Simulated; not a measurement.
# 1T-TaS2 bilayer (AB) in a perpendicular field

Aim: how the 1T-TaS2 bilayer (AB) screens a field along its normal, and what the field does to its bands. A positive field points along +c.

Program: an electronic-structure code. Level of theory: plane-wave DFT, PBEsol-D3(BJ), built-in PAW. Results are calculated unless marked as measured.

This is a report of a sequence of runs, with most program output left out.

## (1) The structure

The cell holds 6 atoms: 4 S and 2 Ta. Cell: a = 3.340 Å, b = 3.340 Å, c = 50.976 Å, α = 90.0°, β = 90.0°, γ = 120.0°. Regions: layer 1: 1T-TaS2, 3 atoms (2 S and 1 Ta); layer 2: 1T-TaS2, 3 atoms (2 S and 1 Ta). Vacuum lies along c.

## (2) Relaxation

The starting cell is a guess, so the in-plane lattice and the atoms are relaxed first, with the slab cut off from its images along the normal.

The input, input.yaml:

```yaml
crystal:
  lattice:
    - [3.34, 0.0, 0.0]
    - [-1.67, 2.8925248486, 0.0]
    - [0.0, 0.0, 50.9759204895]
  atoms:
    - { symbol: S, position: [0.6666666667, 0.3333333333, 0.4021506586] }
    - { symbol: Ta, position: [0.0, 0.0, 0.4363625004], spin: 1.0 }
    - { symbol: S, position: [0.3333333333, 0.6666666667, 0.4705743421] }
    - { symbol: S, position: [0.0, 0.0, 0.5294256579] }
    - { symbol: Ta, position: [0.3333333333, 0.6666666667, 0.5636374996], spin: -1.0 }
    - { symbol: S, position: [0.6666666667, 0.3333333333, 0.5978493414] }
  periodic: [true, true, false]
magnetization:
  spin_polarized: true
kpoints:
  mp_grid: { grid: [12, 12, 1] }
hamiltonian:
  xc: pbesol
  dispersion: d3bj
scf:
  occupations: { method: fermi_dirac, width: 0.05 }
  convergence: { dr2_threshold: 1.0e-09 }
relax:
  f_tol: 0.004
  max_steps: 90
  cell: {}
output:
  write_potential: true
  write_density: true
  volumetric_format: npy
```

Launch:

```sh
$ dft run input.yaml --threads 4 --pin off --max-ram 6144MiB --backend cpu --events-out ev --progress --plain --runs-dir out
```

The job ended after 1.7 min (4 threads of Intel Xeon Platinum 8488C (Sapphire Rapids), shared host; peak memory 1.2 GiB; 6.5 min of CPU time).

Relaxation path:

```tsv
step	energy less that of the first step (eV)	largest force component (eV/Å)	volume (Å³)
1	0.0000	2.7736	492.48
2	-1.3156	0.3159	483.00
3	-1.4031	0.1120	475.99
4	-1.4304	0.1936	477.22
5	-1.4358	0.0168	477.98
6	-1.4359	0.0068	477.64
7	-1.4359	0.0002	477.56
8*	-1.4355	0.0002	477.56
```

Relaxation steps marked * repeat the geometry before them on a plane-wave basis chosen anew for their cell, so energy and pressure can jump there.

The run keeps the 6 symmetry operations that it works with, so distortions that break them were not tested.

```tsv
cell as run	before	after	change
a (Å)	3.340	3.289	-1.5 %
b (Å)	3.340	3.289	-1.5 %
```

The atoms that moved most (Å, along periodic axes as changes of fractional coordinates times the final cell, across vacuum about the mean position):

```tsv
atom	dx	dy	dz	length
S1	0.000	0.000	0.542	0.542
S6	0.000	0.000	-0.542	0.542
Ta5	0.000	0.000	-0.347	0.347
Ta2	0.000	0.000	0.347	0.347
S4	0.000	0.000	-0.144	0.144
S3	0.000	0.000	0.144	0.144
```

The relaxed structure:

```xyz
6
Lattice="3.2890 0.0000 0.0000 -1.6445 2.8484 0.0000 0.0000 0.0000 50.9759" Properties=species:S:1:pos:R:3
S     1.6445    0.9495   21.0417
Ta    0.0000    0.0000   22.5910
S     0.0000    1.8989   24.1322
S     0.0000    0.0000   26.8437
Ta    0.0000    1.8989   28.3849
S     1.6445    0.9495   29.9343
```

This step gave:

```
energy at zero smearing : -23160.9083 eV
```

The lattice constant a goes from 3.340 to 3.289 Å.

## (3) Atoms held, field 0, start network

A sawtooth potential applies the field, turning back in the middle of the vacuum. With the dipole correction the typed value is the field outside the slab. The induced dipole is small, so the SCF threshold is tight.

The cell differs from the one that the last finished run ended in (c 50.976 → 26.893 Å).

The input, input.yaml:

```yaml
crystal:
  lattice:
    - [3.2890191733, 0.0, 0.0]
    - [-1.6445095866, 2.8483741576, 0.0]
    - [0.0, 0.0, 26.8926040095]
  atoms:
    - { symbol: S, position: [0.6666666667, 0.3333333333, 0.3346645047] }
    - { symbol: Ta, position: [0.0, 0.0, 0.3922771069] }
    - { symbol: S, position: [0.3333333333, 0.6666666667, 0.4495855124] }
    - { symbol: S, position: [0.0, 0.0, 0.5504144872] }
    - { symbol: Ta, position: [0.3333333333, 0.6666666667, 0.6077228928] }
    - { symbol: S, position: [0.6666666667, 0.3333333333, 0.6653354953] }
kpoints:
  mp_grid: { grid: [18, 18, 1] }
  band_path:
    path: [[0, 0, 0], [0.5, 0, 0], [0.33333333, 0.33333333, 0], [0, 0, 0]]
    npoints: 16
hamiltonian:
  xc: pbesol
  dispersion: d3bj
scf:
  occupations: { method: fermi_dirac, width: 0.05 }
  convergence: { dr2_threshold: 1.0e-10 }
efield:
  axis: 3
  dipole_correction: true
  ramp_position: 0.97
  ramp_width: 0.06
  amplitude: 0
output:
  dos: { projected: true, e_range: [-6, 5] }
  bader: true
  write_potential: true
  write_density: true
  volumetric_format: npy
  elf: true
```

Wall time 20 s (4 threads); peak memory 0.76 GiB; 77 s of CPU time.

Numbers from this step:

```
energy at zero smearing   : -23160.9094 eV
work function, upper face : 5.150 eV
dipole along the normal   : 4.12e-8 e·Å
```

Running mean over a fixed 2.5 Å (it still follows the layers) of the planar mean; the ramp of the sawtooth is left out. The electron's electrostatic potential energy less the Fermi level by z:

```tsv
z (Å)	electron's electrostatic potential energy less the Fermi level (eV)
3.5	5.15
4.0	5.15
4.5	5.15
5.0	5.15
5.5	5.15
6.0	5.13
6.5	5.03
7.0	4.57
7.5	2.85
8.0	0.373
8.5	-2.08
9.0	-5.14
9.5	-8.99
10.0	-10.7
10.5	-10.8
11.0	-10.8
11.5	-9.66
12.0	-5.99
12.5	-2.84
13.0	-1.22
13.5	-0.869
14.0	-1.47
14.5	-3.35
15.0	-6.84
15.5	-10.1
16.0	-10.8
16.5	-10.8
17.0	-10.6
17.5	-8.24
18.0	-4.36
18.5	-1.57
19.0	0.922
19.5	3.32
20.0	4.74
20.5	5.07
21.0	5.13
21.5	5.15
22.0	5.15
22.5	5.15
23.0	5.15
23.5	5.15
```

The density of states has structure finer than the step of the table below, so its rows give means over 0.25 eV, whole bins alone (the curve runs from -6 to 1.99 eV). Peaks (eV: height): -5.450: 10.0, -5.010: 7.18, -4.540: 8.71, -4.070: 9.31, -3.660: 12.7, -3.350: 8.84, -2.690: 8.76.

The density of states by energy, zero at the Fermi level; means over each step:

```tsv
energy (eV)	density of states (states/eV a cell)
-5.75	2.46
-5.50	5.41
-5.25	6.05
-5.00	4.42
-4.75	3.83
-4.50	4.70
-4.25	3.80
-4.00	6.88
-3.75	8.70
-3.50	6.04
-3.25	4.59
-3.00	4.28
-2.75	5.21
-2.50	4.54
-2.25	4.01
-2.00	4.19
-1.75	3.22
-1.50	1.21
-1.25	1.00
-1.00	1.36
-0.75	1.75
-0.50	1.80
-0.25	2.08
0.00	3.07
0.25	3.23
0.50	1.82
0.75	2.35
1.00	2.86
1.25	3.15
1.50	2.91
1.75	2.89
```

Projected DOS per atom over height of the atomic layer and energy from the Fermi level. Layers: S Ta S S Ta S from below.

Ten even steps from '_' (0.14 states/eV) to '@' (1.45 states/eV), each cell a mean:
```
__**____**__
__**____**__
__++____++__
__==____==__
__++____++__
__**____**__
__--____--__
__::____::__
__..____..__
____________
==__====__==
++..++++..++
**..****..**
**..++++..**
==--++++--==
%%@@%%%%@@%%
@@********@@
------------
++========++
##==++++==##
++==****==++
..--====--..
```
Columns: height of the atomic layer (Å) from 9 to 17.9 (not evenly spaced); rows upwards: energy from the Fermi level (eV) from -5.96 to 1.96.

Electronic bands along the path, in eV, zero at the Fermi level:

```tsv
point	band 21	band 22	band 23	band 24	band 25	band 26	band 27	band 28
Γ	-0.55	-0.55	-0.43	-0.43	0.15	0.23	0.23	0.25
halfway	-2.21	-1.98	-1.89	-1.76	-0.69	-0.39	1.51	1.79
M	-2.82	-2.72	-1.88	-1.66	-1.39	-1.05	2.87	2.88
halfway	-3.42	-3.37	-3.06	-2.61	-0.09	0.25	2.40	2.52
K	-3.59	-3.58	-3.11	-3.11	1.38	1.63	1.63	1.77
halfway	-3.17	-2.99	-2.06	-1.90	0.27	0.36	0.68	1.11
Γ	-0.55	-0.55	-0.43	-0.43	0.15	0.23	0.23	0.25
```

ELF in the ca plane at fractional y = 0.000, with atoms of Ta and S within 0.2 Å of it. It is the smooth field of the valence electrons, not physical close to the nuclei.

Values, 5 rows by 16 columns, each cell a mean:
```
0.00 0.00 0.00 0.00 0.00 0.01 0.09 0.24 0.51 0.50 0.23 0.16 0.79 0.60 0.44 0.19
0.00 0.00 0.00 0.00 0.00 0.07 0.45 0.66 0.32 0.33 0.66 0.27 0.45 0.61 0.21 0.39
0.00 0.00 0.00 0.00 0.00 0.13 0.63 0.77 0.43 0.45 0.77 0.40 0.12 0.26 0.21 0.45
0.00 0.00 0.00 0.00 0.00 0.04 0.32 0.54 0.35 0.35 0.54 0.20 0.62 0.73 0.26 0.34
0.00 0.00 0.00 0.00 0.00 0.00 0.05 0.17 0.49 0.49 0.16 0.17 0.78 0.44 0.48 0.15
```
Columns run along c (16.0 Å, from fractional 0.07 to 0.66 of the cell), rows up along a (3.3 Å). Atoms in or near the plane, at fractional coordinates: Ta at (0.39, 0.00), S at (0.55, 0.00).

Valence density in the ca plane at fractional y = 0.000, with atoms of Ta and S within 0.2 Å of it. It is the smooth field of the valence electrons, not physical close to the nuclei.

Values in e/Å³, 5 rows by 16 columns, each cell a mean:
```
0.0 0.0 0.0 0.0 0.0 0.0 0.0 0.2 2.5 2.4 0.2 0.1 0.7 0.9 0.3 0.1
0.0 0.0 0.0 0.0 0.0 0.0 0.1 0.4 0.5 0.5 0.4 0.1 0.2 0.5 0.4 0.4
0.0 0.0 0.0 0.0 0.0 0.0 0.1 0.5 0.3 0.3 0.5 0.1 0.1 0.2 0.5 0.5
0.0 0.0 0.0 0.0 0.0 0.0 0.1 0.3 0.9 0.8 0.3 0.1 0.3 0.7 0.3 0.3
0.0 0.0 0.0 0.0 0.0 0.0 0.0 0.2 2.9 2.8 0.2 0.1 0.8 0.8 0.4 0.1
```
Columns run along c (16.0 Å, from fractional 0.07 to 0.66 of the cell), rows up along a (3.3 Å). Atoms in or near the plane, at fractional coordinates: Ta at (0.39, 0.00), S at (0.55, 0.00).

Electrostatic potential energy in the ca plane at fractional y = 0.000, with atoms of Ta and S within 0.2 Å of it. With pseudopotentials it is smooth inside the atoms' cores, unlike the true potential.

Ten even steps from '0' (-38 eV) to '9' (7 eV), each cell a mean:
```
99999999999999999999973000168999983010588999
99999999999999999999985201478999986324788889
99999999999999999998887655788899998877776788
99999999999999999998788888887889999998765677
99999999999999999998788888887789999998754577
99999999999999999998888777888899999888766678
99999999999999999999886423578999998556777888
99999999999999999999974000268999984001688899
99999999999999999999972000058999972120489999
```
Columns run along c (16.0 Å, from fractional 0.07 to 0.66 of the cell; values clipped at the 3rd and 97th percentile), rows up along a (3.3 Å). Atoms in or near the plane, at fractional coordinates: Ta at (0.39, 0.00), S at (0.55, 0.00).

The work function of the upper face is 5.15 eV.

## (4) Single point, field 0.1 V/Å

Edit input.yaml of step 3 so:

```diff
@@ -26,8 +26,6 @@
   dipole_correction: true
-  ramp_position: 0.97
-  ramp_width: 0.06
-  amplitude: 0
+  ramp_position: 0.9535
+  ramp_width: 0.093
+  amplitude: 0.1
 output:
-  dos: { projected: true, e_range: [-6, 5] }
-  bader: true
   write_potential: true
@@ -35,2 +33 @@
   volumetric_format: npy
-  elf: true
```

The job ended after 8.9 s (4 threads; peak memory 0.73 GiB).

The dipole is 0.0561 e·Å.

## (5) Atoms held, field -0.1 V/Å

Edit input.yaml of step 4 so:

```diff
@@ -28,3 +28,3 @@
   ramp_width: 0.093
-  amplitude: 0.1
+  amplitude: -0.1
 output:
```

The job ended after 9.2 s (4 threads; peak memory 0.73 GiB; 35 s of CPU time).

The dipole is -0.0561 e·Å.

## (6) Atoms held, field 0.5 V/Å

Edit input.yaml of step 5 so:

```diff
@@ -26,5 +26,5 @@
   dipole_correction: true
-  ramp_position: 0.9535
-  ramp_width: 0.093
-  amplitude: -0.1
+  ramp_position: 0.8928
+  ramp_width: 0.2144
+  amplitude: 0.5
 output:
```

Wall time 9.6 s (4 threads); peak memory 0.73 GiB.

The dipole is 0.281 e·Å.

## (7) Single point, field -0.3 V/Å

Edit input.yaml of step 6 so:

```diff
@@ -26,6 +26,8 @@
   dipole_correction: true
-  ramp_position: 0.8928
-  ramp_width: 0.2144
-  amplitude: 0.5
+  ramp_position: 0.9508
+  ramp_width: 0.0983
+  amplitude: -0.3
 output:
+  dos: { projected: true, e_range: [-6, 5] }
+  bader: true
   write_potential: true
@@ -33 +35,2 @@
   volumetric_format: npy
+  elf: true
```

It took 21 s on 4 threads; peak memory 0.75 GiB.

The dipole is -0.168 e·Å.

## (8) Response, atoms held

This step: plane-wave DFT, PBEsol-D3(BJ), built-in PAW; response to a field along the normal, atoms held.

The dipoles give the slope, and the difference of two potentials shows where the field is screened.

Numbers from this step:

```
equivalent conductor thickness p/(ε₀AE) : 10.84 Å
distance between the outer atoms        : 8.893 Å
```

Table of dipole of the cell by applied field:

```tsv
applied field (V/Å)	dipole of the cell (e·Å)
-0.300	-0.168
-0.100	-0.0561
0.000	0
0.100	0.0561
0.500	0.281
```

Local field over the applied field, running mean. From the potentials at -0.1 and 0.1 V/Å; running mean over 2.5 Å. Local field over applied field against z:

z (Å), local field over applied field and a bar from the least value:
```
        5      0.997 ##############################
        6      0.975 #############################
        7      0.831 #########################
        8      0.498 ###############
        9      0.169 #####
       10      0.039 #
       11      0.017 #
       12      0.003 
       13     -0.002 
       14     -0.002 
       15      0.004 
       16      0.018 #
       17      0.045 #
       18      0.196 ######
       19      0.537 ################
       20      0.857 ##########################
       21      0.980 #############################
       22      0.998 ##############################
```

Electrons, planar mean, per unit field. The induced electron density by z:

```tsv
z (Å)	induced electron density (e/Å³ per V/Å)
5	1.1e-5
6	1.1e-4
7	9.3e-4
8	0.00372
9	7.0e-4
10	-6.7e-4
11	1.2e-4
12	7.9e-5
13	-6.8e-5
14	7.8e-5
15	-9.0e-5
16	-1.5e-4
17	4.3e-4
18	-7.4e-4
19	-0.00355
20	-7.4e-4
21	-8.5e-5
22	-8.3e-6
```

By hand: between -0.1 and 0.1 V/Å the dipole changes by 0.1123 e·Å, a slope of 0.5613 e·Å²/V. A perfect conductor of thickness t has p = ε₀AEt, so t = 180.95 × 0.5613 / 9.368 = 10.84 Å (e/ε₀ = 180.95 V·Å, A in Å²).

The induced dipole is that of a conductor 10.84 Å thick.

## (9) A changed input: basis.xc_grid = 1

This step: plane-wave DFT, PBEsol-D3(BJ), built-in PAW.

A run with a changed input: it repeats the earlier run at 0.1 V/Å with basis.xc_grid to 1.

Edit input.yaml of step 7 so:

```diff
@@ -26,8 +26,6 @@
   dipole_correction: true
-  ramp_position: 0.9508
-  ramp_width: 0.0983
-  amplitude: -0.3
+  ramp_position: 0.9535
+  ramp_width: 0.093
+  amplitude: 0.1
 output:
-  dos: { projected: true, e_range: [-6, 5] }
-  bader: true
   write_potential: true
@@ -35,2 +33,3 @@
   volumetric_format: npy
-  elf: true
+basis:
+  xc_grid: 1
```

It took 9.5 s on 4 threads; peak memory 0.73 GiB; 36 s of CPU time.

Numbers from this step:

```yaml
energy_at_zero_smearing: -23160.9122 eV
dipole_along_the_normal: 0.05613 e·Å
```

The electronic bands at the labelled points (eV, zero at the Fermi level):

```tsv
point	band 21	band 22	band 23	band 24	band 25	band 26	band 27	band 28
Γ	-0.55	-0.55	-0.43	-0.43	0.15	0.23	0.23	0.25
halfway	-2.21	-1.98	-1.89	-1.76	-0.69	-0.39	1.51	1.79
M	-2.82	-2.72	-1.88	-1.66	-1.39	-1.05	2.87	2.88
halfway	-3.42	-3.37	-3.06	-2.61	-0.09	0.25	2.40	2.52
K	-3.60	-3.57	-3.11	-3.11	1.38	1.63	1.63	1.77
halfway	-3.17	-2.99	-2.06	-1.90	0.27	0.36	0.68	1.11
Γ	-0.55	-0.55	-0.43	-0.43	0.15	0.23	0.23	0.25
```

```tsv
quantity	this run	earlier run	difference
dipole along the normal (e·Å)	0.05613	0.05613	0
```

The dipole moves by under 0.5 % or 5e-5 e·Å.

Of the bands kept, 2 cross the Fermi level on this path.

## (10) The same run with other settings: scf.mixing.algorithm = "broyden" and scf.mixing.beta = 0.1

Another changed input: it repeats the earlier run at 0.1 V/Å with scf.mixing.algorithm to broyden and scf.mixing.beta to 0.1.

Edit input.yaml of step 9 so:

```diff
@@ -23,2 +23,3 @@
   convergence: { dr2_threshold: 1.0e-10 }
+  mixing: { algorithm: broyden, beta: 0.1 }
 efield:
@@ -33,3 +34 @@
   volumetric_format: npy
-basis:
-  xc_grid: 1
```

It took 15 s on 4 threads; peak memory 0.72 GiB.

Electronic bands along the path, in eV, zero at the Fermi level:

(Unchanged from step 9.)

```tsv
quantity	this run	earlier run	difference
dipole along the normal (e·Å)	0.05613	0.05613	3.6e-7
```

The dipole moves by under 0.5 % or 5e-5 e·Å. The run took 30 SCF cycles against 10.

Of the bands kept, 2 cross the Fermi level on this path.

## (11) Results

```json
{
  "gap without field": "none",
  "work function, upper face": "5.15 eV",
  "equivalent conductor thickness, atoms held": "10.8 Å"
}
```

**Reading.** The induced dipole equals that of a perfect conductor 10.84 Å thick, while the outer atoms lie 8.89 Å apart. There is no gap over 0.03 eV, with or without the field. The first relaxation ran with spin and lost its moment, and the later runs have none; other magnetic states were not tried. Spin-orbit coupling is left out, which matters for the bands of elements this heavy. With this functional, D3(BJ) tends to leave the relaxed cell short of measured lattice constants, by some per cent.

[Logs are printed without paths, hosts, clocks, repeated set-up lines and the standing remarks that a program may print on its own settings, such as how far it seeks lower states.]

[Hosts, paths, dates, database ids (printed as entryN), source tags and the programs' standing remarks are cut or masked in the printed files.]

[Maps of the electrostatic potential energy from the program leave out the sawtooth potential of an applied field or a dipole correction, so their vacuum need not be flat; planar profiles and work functions include it.]

[The density of states shown here was stored with 400 of the rows of the run's finer table, so its peaks can read low, often by over a quarter, or be missed, and its means over a window can be off by a tenth or more.]
